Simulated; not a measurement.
## Lattice dynamics of NaCl(001) slab, 2 layers

How does NaCl(001) slab, 2 layers vibrate, and is this structure a minimum?

Calculated with an electronic-structure code; DFT PBEsol, scalar-relativistic, plane waves, PAW; PAW set soft_1.

This is a report of a sequence of runs, with most program output left out.

## (1) Set-up

The cell holds 4 atoms: 2 Cl and 2 Na. Its edges and angles: a = 3.988 Å, b = 3.988 Å, c = 15.820 Å, α = 90.0°, β = 90.0°, γ = 90.0°. Vacuum lies along c.

## (2) Relaxation

Harmonic phonons are second derivatives at a point where the forces vanish, and they are wanted at zero stress, so atoms and cell are relaxed first.

The program solves this slab on a cell height of its own, 29.4 Å, in place of the one typed.

Input file input.yaml:

```yaml
crystal:
  lattice:
    - [2.82, 2.82, 0.0]
    - [-2.82, 2.82, 0.0]
    - [0.0, 0.0, 15.82]
  atoms:
    - { symbol: Cl, position: [0.5, 0.5, 0.410872] }
    - { symbol: Cl, position: [0.0, 0.0, 0.589128] }
    - { symbol: Na, position: [0.0, 0.0, 0.410872] }
    - { symbol: Na, position: [0.5, 0.5, 0.589128] }
  periodic: [true, true, false]
kpoints:
  mp_grid: { grid: [6, 6, 1] }
hamiltonian:
  xc: pbesol
  pseudopotentials: { kind: paw, paw: { folder: soft_1 }, xc_functional: pbe }
scf:
  occupations: { method: gaussian, width: 0.02 }
output:
  forces: true
  stress: true
  eigenvalues: true
  write_density: true
  write_potential: true
  elf: true
  volumetric_format: npy
relax:
  adjacent_minimum: "off"
  f_tol: 0.005
  max_steps: 80
  cell: { stress_2d_tol: 0.02 }
```

On the command line:

```
$ dft run input.yaml --threads 4 --pin off --max-ram 16384MiB --backend cpu --events-out ev --progress --plain --runs-dir out
```

The job ended after 12 s (4 threads of Arm Neoverse V1, shared host; peak memory 0.67 GiB; 44 s of CPU time).

Relaxation path:

| step | energy less that of the first step (eV) | largest force component (eV/Å) | volume (Å³) |
| --- | --- | --- | --- |
| 1 | 0.0000 | 0.1899 | 468.24 |
| 2 | -0.0370 | 0.1224 | 457.93 |
| 3 | -0.0535 | 0.0516 | 449.27 |
| 4 | -0.0576 | 0.0127 | 443.57 |
| 5 | -0.0577 | 0.0012 | 442.42 |
| 6* | -0.0576 | 0.0012 | 442.42 |

Relaxation steps marked * repeat the geometry before them on a plane-wave basis chosen anew for their cell, so energy and pressure can jump there.

Forces are held to the 16 operations that the run works with; a distortion that breaks them can't arise in this run.

| cell as run | before | after | change |
| --- | --- | --- | --- |
| a (Å) | 3.988 | 3.877 | -2.8 % |
| b (Å) | 3.988 | 3.877 | -2.8 % |

The atoms that moved most (Å, along periodic axes as changes of fractional coordinates times the final cell, across vacuum about the mean position):

| atom | dx | dy | dz | length |
| --- | --- | --- | --- | --- |
| Na3 | 0.000 | 0.000 | 0.092 | 0.092 |
| Na4 | 0.000 | 0.000 | -0.092 | 0.092 |
| Cl1 | 0.000 | 0.000 | -0.058 | 0.058 |
| Cl2 | 0.000 | 0.000 | 0.058 | 0.058 |

Final coordinates:

```cif
data_structure
_symmetry_space_group_name_H-M 'P 1'
_symmetry_Int_Tables_number 1
_cell_length_a 3.8766
_cell_length_b 3.8766
_cell_length_c 29.4400
_cell_angle_alpha 90.000
_cell_angle_beta 90.000
_cell_angle_gamma 90.000
_cell_volume 442.42
loop_
_atom_site_label
_atom_site_type_symbol
_atom_site_fract_x
_atom_site_fract_y
_atom_site_fract_z
_atom_site_occupancy
Cl1 Cl 0.50000 0.50000 0.21883 1
Cl2 Cl 0.00000 0.00000 0.31854 1
Na3 Na 0.00000 0.00000 0.22391 1
Na4 Na 0.50000 0.50000 0.31345 1
```

Numbers from this step:

| Item | Value |
| --- | --- |
| gap on the k-mesh | 5.206 eV |
| direct gap on mesh | 5.206 eV |
| area per atom | 3.757 Å² |

Electrostatic potential energy in the ac plane at fractional y = 0.000, with atoms of Cl and Na within 0.2 Å of it. With pseudopotentials it is smooth inside the atoms' cores, unlike the true potential.

Ten even steps from '_' (-22 eV) to '@' (0 eV), each cell a mean:
```
@@@@@@@@@@@@@@@@@@@@@@@@@@@@
@@@@@@@@@@@@@@@@@@@@@@@@@@@@
@@@@@@@@@@@@@@@@@@@@@@@@@@@@
@@@@@@@@@@@@@@@@@@@@@@@@@@@@
@@@@@@@@@@@@@@@@@@@@@@@@@@@@
@@@@@@@@@@@@@@@@@@@@@@@@@@@@
@@@@@@@@@@@@@@@@@@@@@@@@@@@@
@@@@@@@@@@@@@@@@@@@@@@@@@@@@
@@@@@@@@@@@@@@@@@@@@@@@@@@@@
@@@@@@@@@@@@@@@@@@@@@@@@@@@@
@@@@@@@@@@@@@@@@@@@@@@@@@@@@
@@@@@@@@@@@@@@@@@@@@@@@@@@@@
@@@@@@@@@@@@@@@@@@@@@@@@@@@@
@@@@@@@@@@@@@@@@@@@@@@@@@@@@
@@@@@@@@@@@@@@@@@@@@@@@@@@@@
==++**%%@@@@@@@@@@@@@@%%**++
____..++%%@@@@@@@@@@%%--..__
####%%@@@@@@@@@@@@@@@@%%%%##
____::**%%@@@@@@@@%%##++____
**##%%%%@@@@@@@@@@@@@@%%##**
@@@@@@@@@@@@@@@@@@@@@@@@@@@@
@@@@@@@@@@@@@@@@@@@@@@@@@@@@
@@@@@@@@@@@@@@@@@@@@@@@@@@@@
@@@@@@@@@@@@@@@@@@@@@@@@@@@@
```
Columns run along a (3.9 Å; values clipped at the 3rd and 97th percentile), rows up along c (29.4 Å). Atoms in or near the plane, at fractional coordinates: Cl at (0.00, 0.32), Na at (0.00, 0.22).

ELF in the ac plane at fractional y = 0.000, with atoms of Cl and Na within 0.2 Å of it. It is the smooth field of the valence electrons, not physical close to the nuclei.

Values, 24 rows by 14 columns, each cell a mean:
```
0.00 0.00 0.00 0.00 0.00 0.00 0.00 0.00 0.00 0.00 0.00 0.00 0.00 0.00
0.00 0.00 0.00 0.00 0.00 0.00 0.00 0.00 0.00 0.00 0.00 0.00 0.00 0.00
0.00 0.00 0.00 0.00 0.00 0.00 0.00 0.00 0.00 0.00 0.00 0.00 0.00 0.00
0.00 0.00 0.00 0.00 0.00 0.00 0.00 0.00 0.00 0.00 0.00 0.00 0.00 0.00
0.00 0.00 0.00 0.00 0.00 0.00 0.00 0.00 0.00 0.00 0.00 0.00 0.00 0.00
0.00 0.00 0.00 0.00 0.00 0.00 0.00 0.00 0.00 0.00 0.00 0.00 0.00 0.00
0.00 0.00 0.00 0.00 0.00 0.00 0.00 0.00 0.00 0.00 0.00 0.00 0.00 0.00
0.00 0.00 0.00 0.00 0.00 0.00 0.00 0.00 0.00 0.00 0.00 0.00 0.00 0.00
0.00 0.00 0.00 0.00 0.00 0.00 0.00 0.00 0.00 0.00 0.00 0.00 0.00 0.00
0.00 0.00 0.00 0.00 0.00 0.00 0.00 0.00 0.00 0.00 0.00 0.00 0.00 0.00
0.00 0.00 0.00 0.00 0.00 0.00 0.00 0.00 0.00 0.00 0.00 0.00 0.00 0.00
0.00 0.00 0.00 0.00 0.00 0.00 0.00 0.00 0.00 0.00 0.00 0.00 0.00 0.00
0.00 0.00 0.00 0.00 0.00 0.00 0.00 0.00 0.00 0.00 0.00 0.00 0.00 0.00
0.01 0.01 0.01 0.00 0.00 0.00 0.00 0.00 0.00 0.00 0.00 0.00 0.01 0.01
0.21 0.20 0.17 0.13 0.07 0.02 0.01 0.00 0.01 0.04 0.09 0.14 0.19 0.21
0.77 0.78 0.76 0.69 0.55 0.27 0.07 0.03 0.10 0.38 0.60 0.72 0.77 0.78
0.53 0.69 0.84 0.84 0.73 0.42 0.12 0.04 0.17 0.55 0.77 0.85 0.81 0.64
0.41 0.38 0.32 0.25 0.15 0.06 0.02 0.02 0.03 0.08 0.18 0.28 0.35 0.39
0.44 0.53 0.48 0.15 0.02 0.02 0.03 0.03 0.03 0.01 0.03 0.25 0.54 0.50
0.18 0.14 0.06 0.01 0.01 0.01 0.02 0.02 0.02 0.01 0.01 0.02 0.09 0.15
0.00 0.00 0.00 0.00 0.00 0.00 0.00 0.00 0.00 0.00 0.00 0.00 0.00 0.00
0.00 0.00 0.00 0.00 0.00 0.00 0.00 0.00 0.00 0.00 0.00 0.00 0.00 0.00
0.00 0.00 0.00 0.00 0.00 0.00 0.00 0.00 0.00 0.00 0.00 0.00 0.00 0.00
0.00 0.00 0.00 0.00 0.00 0.00 0.00 0.00 0.00 0.00 0.00 0.00 0.00 0.00
```
Columns run along a (3.9 Å), rows up along c (29.4 Å). Atoms in or near the plane, at fractional coordinates: Cl at (0.00, 0.32), Na at (0.00, 0.22).

Valence density in the ac plane at fractional y = 0.000, with atoms of Cl and Na within 0.2 Å of it. It is the smooth field of the valence electrons, not physical close to the nuclei.

Values in e/Å³, 24 rows by 14 columns, each cell a mean:
```
 0  0  0  0  0  0  0  0  0  0  0  0  0  0
 0  0  0  0  0  0  0  0  0  0  0  0  0  0
 0  0  0  0  0  0  0  0  0  0  0  0  0  0
 0  0  0  0  0  0  0  0  0  0  0  0  0  0
 0  0  0  0  0  0  0  0  0  0  0  0  0  0
 0  0  0  0  0  0  0  0  0  0  0  0  0  0
 0  0  0  0  0  0  0  0  0  0  0  0  0  0
 0  0  0  0  0  0  0  0  0  0  0  0  0  0
 0  0  0  0  0  0  0  0  0  0  0  0  0  0
 0  0  0  0  0  0  0  0  0  0  0  0  0  0
 0  0  0  0  0  0  0  0  0  0  0  0  0  0
 0  0  0  0  0  0  0  0  0  0  0  0  0  0
 0  0  0  0  0  0  0  0  0  0  0  0  0  0
 0  0  0  0  0  0  0  0  0  0  0  0  0  0
 0  0  0  0  0  0  0  0  0  0  0  0  0  0
 1  1  0  0  0  0  0  0  0  0  0  0  1  1
 1  1  1  1  0  0  0  0  0  0  0  1  1  1
 0  0  0  0  0  0  0  0  0  0  0  0  0  0
13  7  1  0  0  0  0  0  0  0  0  0  3  9
 0  0  0  0  0  0  0  0  0  0  0  0  0  0
 0  0  0  0  0  0  0  0  0  0  0  0  0  0
 0  0  0  0  0  0  0  0  0  0  0  0  0  0
 0  0  0  0  0  0  0  0  0  0  0  0  0  0
 0  0  0  0  0  0  0  0  0  0  0  0  0  0
```
Columns run along a (3.9 Å), rows up along c (29.4 Å). Atoms in or near the plane, at fractional coordinates: Cl at (0.00, 0.32), Na at (0.00, 0.22).

## (3) Tight relaxation

Phonons need a cell at rest on their own settings, so the relaxation is repeated with tight tolerances on forces and stress on the k mesh and occupations of the first response run.

input.yaml, the sections that differ from step 2:

```yaml
crystal:
  lattice:
    - [2.7411610973, 2.7411610973, 0.0]
    - [-2.7411610973, 2.7411610973, 0.0]
    - [0.0, 0.0, 29.44001984]
  atoms:
    - { symbol: Cl, position: [0.5, 0.5, 0.2188281705] }
    - { symbol: Cl, position: [0.0, 0.0, 0.3185355978] }
    - { symbol: Na, position: [0.0, 0.0, 0.2239126881] }
    - { symbol: Na, position: [0.5, 0.5, 0.3134510802] }
  periodic: [true, true, false]
kpoints:
  mp_grid: { grid: [8, 8, 1] }
scf:
  occupations: { method: fixed }
relax:
  adjacent_minimum: "off"
  f_tol: 0.001
  max_steps: 60
  cell: { stress_2d_tol: 0.002 }
# hamiltonian, output: as in step 2
```

The job ended after 10 s (4 threads; peak memory 0.71 GiB; 39 s of CPU time).

Little changed from the start: no atom moved by 0.005 Å and no cell edge by 0.1 %.

Numbers from this step:

| Item | Value |
| --- | --- |
| gap on the k-mesh | 5.208 eV |
| direct gap on mesh | 5.208 eV |
| area per atom | 3.756 Å² |

Electrostatic potential energy in the ac plane at fractional y = 0.000, with atoms of Cl and Na within 0.2 Å of it. With pseudopotentials it is smooth inside the atoms' cores, unlike the true potential.

Ten even steps from '_' (-22 eV) to '@' (0 eV), each cell a mean:
```
@@@@@@@@@@@@@@@@@@@@@@@@@@@@
@@@@@@@@@@@@@@@@@@@@@@@@@@@@
@@@@@@@@@@@@@@@@@@@@@@@@@@@@
@@@@@@@@@@@@@@@@@@@@@@@@@@@@
@@@@@@@@@@@@@@@@@@@@@@@@@@@@
@@@@@@@@@@@@@@@@@@@@@@@@@@@@
@@@@@@@@@@@@@@@@@@@@@@@@@@@@
@@@@@@@@@@@@@@@@@@@@@@@@@@@@
@@@@@@@@@@@@@@@@@@@@@@@@@@@@
@@@@@@@@@@@@@@@@@@@@@@@@@@@@
@@@@@@@@@@@@@@@@@@@@@@@@@@@@
@@@@@@@@@@@@@@@@@@@@@@@@@@@@
@@@@@@@@@@@@@@@@@@@@@@@@@@@@
@@@@@@@@@@@@@@@@@@@@@@@@@@@@
@@@@@@@@@@@@@@@@@@@@@@@@@@@@
==++**%%@@@@@@@@@@@@@@%%**++
____..++%%@@@@@@@@@@%%--..__
####%%@@@@@@@@@@@@@@@@%%%%##
____::**%%@@@@@@@@%%##++____
**##%%%%@@@@@@@@@@@@@@%%##**
@@@@@@@@@@@@@@@@@@@@@@@@@@@@
@@@@@@@@@@@@@@@@@@@@@@@@@@@@
@@@@@@@@@@@@@@@@@@@@@@@@@@@@
@@@@@@@@@@@@@@@@@@@@@@@@@@@@
```
Columns run along a (3.9 Å; values clipped at the 3rd and 97th percentile), rows up along c (29.4 Å). Atoms in or near the plane, at fractional coordinates: Cl at (0.00, 0.32), Na at (0.00, 0.22).

ELF in the ac plane at fractional y = 0.000, with atoms of Cl and Na within 0.2 Å of it. It is the smooth field of the valence electrons, not physical close to the nuclei.

Values, 24 rows by 14 columns, each cell a mean:
```
0.00 0.00 0.00 0.00 0.00 0.00 0.00 0.00 0.00 0.00 0.00 0.00 0.00 0.00
0.00 0.00 0.00 0.00 0.00 0.00 0.00 0.00 0.00 0.00 0.00 0.00 0.00 0.00
0.00 0.00 0.00 0.00 0.00 0.00 0.00 0.00 0.00 0.00 0.00 0.00 0.00 0.00
0.00 0.00 0.00 0.00 0.00 0.00 0.00 0.00 0.00 0.00 0.00 0.00 0.00 0.00
0.00 0.00 0.00 0.00 0.00 0.00 0.00 0.00 0.00 0.00 0.00 0.00 0.00 0.00
0.00 0.00 0.00 0.00 0.00 0.00 0.00 0.00 0.00 0.00 0.00 0.00 0.00 0.00
0.00 0.00 0.00 0.00 0.00 0.00 0.00 0.00 0.00 0.00 0.00 0.00 0.00 0.00
0.00 0.00 0.00 0.00 0.00 0.00 0.00 0.00 0.00 0.00 0.00 0.00 0.00 0.00
0.00 0.00 0.00 0.00 0.00 0.00 0.00 0.00 0.00 0.00 0.00 0.00 0.00 0.00
0.00 0.00 0.00 0.00 0.00 0.00 0.00 0.00 0.00 0.00 0.00 0.00 0.00 0.00
0.00 0.00 0.00 0.00 0.00 0.00 0.00 0.00 0.00 0.00 0.00 0.00 0.00 0.00
0.00 0.00 0.00 0.00 0.00 0.00 0.00 0.00 0.00 0.00 0.00 0.00 0.00 0.00
0.00 0.00 0.00 0.00 0.00 0.00 0.00 0.00 0.00 0.00 0.00 0.00 0.00 0.00
0.01 0.01 0.01 0.00 0.00 0.00 0.00 0.00 0.00 0.00 0.00 0.00 0.01 0.01
0.22 0.20 0.17 0.13 0.07 0.02 0.01 0.00 0.01 0.04 0.09 0.14 0.19 0.21
0.77 0.78 0.76 0.69 0.55 0.27 0.07 0.03 0.10 0.38 0.60 0.72 0.77 0.78
0.53 0.69 0.84 0.84 0.73 0.42 0.12 0.04 0.17 0.55 0.77 0.85 0.81 0.64
0.41 0.38 0.32 0.25 0.15 0.06 0.02 0.02 0.03 0.08 0.18 0.28 0.35 0.39
0.44 0.53 0.48 0.15 0.02 0.02 0.03 0.03 0.03 0.01 0.03 0.25 0.54 0.50
0.18 0.14 0.06 0.01 0.01 0.01 0.02 0.02 0.02 0.01 0.01 0.02 0.09 0.15
0.00 0.00 0.00 0.00 0.00 0.00 0.00 0.00 0.00 0.00 0.00 0.00 0.00 0.00
0.00 0.00 0.00 0.00 0.00 0.00 0.00 0.00 0.00 0.00 0.00 0.00 0.00 0.00
0.00 0.00 0.00 0.00 0.00 0.00 0.00 0.00 0.00 0.00 0.00 0.00 0.00 0.00
0.00 0.00 0.00 0.00 0.00 0.00 0.00 0.00 0.00 0.00 0.00 0.00 0.00 0.00
```
Columns run along a (3.9 Å), rows up along c (29.4 Å). Atoms in or near the plane, at fractional coordinates: Cl at (0.00, 0.32), Na at (0.00, 0.22).

Valence density in the ac plane at fractional y = 0.000, with atoms of Cl and Na within 0.2 Å of it. It is the smooth field of the valence electrons, not physical close to the nuclei.

Values in e/Å³, 24 rows by 14 columns, each cell a mean:
```
 0  0  0  0  0  0  0  0  0  0  0  0  0  0
 0  0  0  0  0  0  0  0  0  0  0  0  0  0
 0  0  0  0  0  0  0  0  0  0  0  0  0  0
 0  0  0  0  0  0  0  0  0  0  0  0  0  0
 0  0  0  0  0  0  0  0  0  0  0  0  0  0
 0  0  0  0  0  0  0  0  0  0  0  0  0  0
 0  0  0  0  0  0  0  0  0  0  0  0  0  0
 0  0  0  0  0  0  0  0  0  0  0  0  0  0
 0  0  0  0  0  0  0  0  0  0  0  0  0  0
 0  0  0  0  0  0  0  0  0  0  0  0  0  0
 0  0  0  0  0  0  0  0  0  0  0  0  0  0
 0  0  0  0  0  0  0  0  0  0  0  0  0  0
 0  0  0  0  0  0  0  0  0  0  0  0  0  0
 0  0  0  0  0  0  0  0  0  0  0  0  0  0
 0  0  0  0  0  0  0  0  0  0  0  0  0  0
 1  1  0  0  0  0  0  0  0  0  0  0  1  1
 1  1  1  1  0  0  0  0  0  0  0  1  1  1
 0  0  0  0  0  0  0  0  0  0  0  0  0  0
13  7  1  0  0  0  0  0  0  0  0  0  3  9
 0  0  0  0  0  0  0  0  0  0  0  0  0  0
 0  0  0  0  0  0  0  0  0  0  0  0  0  0
 0  0  0  0  0  0  0  0  0  0  0  0  0  0
 0  0  0  0  0  0  0  0  0  0  0  0  0  0
 0  0  0  0  0  0  0  0  0  0  0  0  0  0
```
Columns run along a (3.9 Å), rows up along c (29.4 Å). Atoms in or near the plane, at fractional coordinates: Cl at (0.00, 0.32), Na at (0.00, 0.22).

The largest force component left is 0.45 meV/Å, within the tolerances set.

## (4) Modes at Γ

The zone centre comes first: it holds the modes that light can see, as far as symmetry allows. The response to a homogeneous field gives the Born charges and the dielectric tensor.

input.yaml, the sections that differ from step 3:

```yaml
crystal:
  lattice:
    - [2.7406495388, 2.7406495388, 0.0]
    - [-2.7406495388, 2.7406495388, 0.0]
    - [0.0, 0.0, 29.44001984]
  atoms:
    - { symbol: Cl, position: [0.5, 0.5, 0.2188146238] }
    - { symbol: Cl, position: [0.0, 0.0, 0.3185491445] }
    - { symbol: Na, position: [0.0, 0.0, 0.2239426687] }
    - { symbol: Na, position: [0.5, 0.5, 0.3134210996] }
  periodic: [true, true, false]
output:
  eigenvalues: true
phonons:
  method: dfpt
  dielectric: true
# kpoints, hamiltonian, scf: as in step 3
# relax: removed
```

Wall time 63 s (4 threads); peak memory 1.2 GiB; 4 min of CPU time.

Numbers from this step:

```yaml
sum_rule_residual_before_enforcement: 7.67e-4 eV/Å²
miss_of_the_charge_sum_rule: 1.82e-5 e
point_group: 4/mmm
highest_optical_mode_at_the_zone_centre_no_lo_to_term: 210.1 cm⁻¹
lowest_optical_zone_centre_mode: 64.99 cm⁻¹
largest_born_charge_third_of_the_trace: -0.8823 e
```

[end of part 1 of 2]

[Logs are printed without paths, hosts, clocks, repeated set-up lines and the standing remarks that a program may print on its own settings, such as how far it seeks lower states.]

[Hosts, paths, dates, database ids (printed as entryN), source tags and the programs' standing remarks are cut or masked in the printed files.]
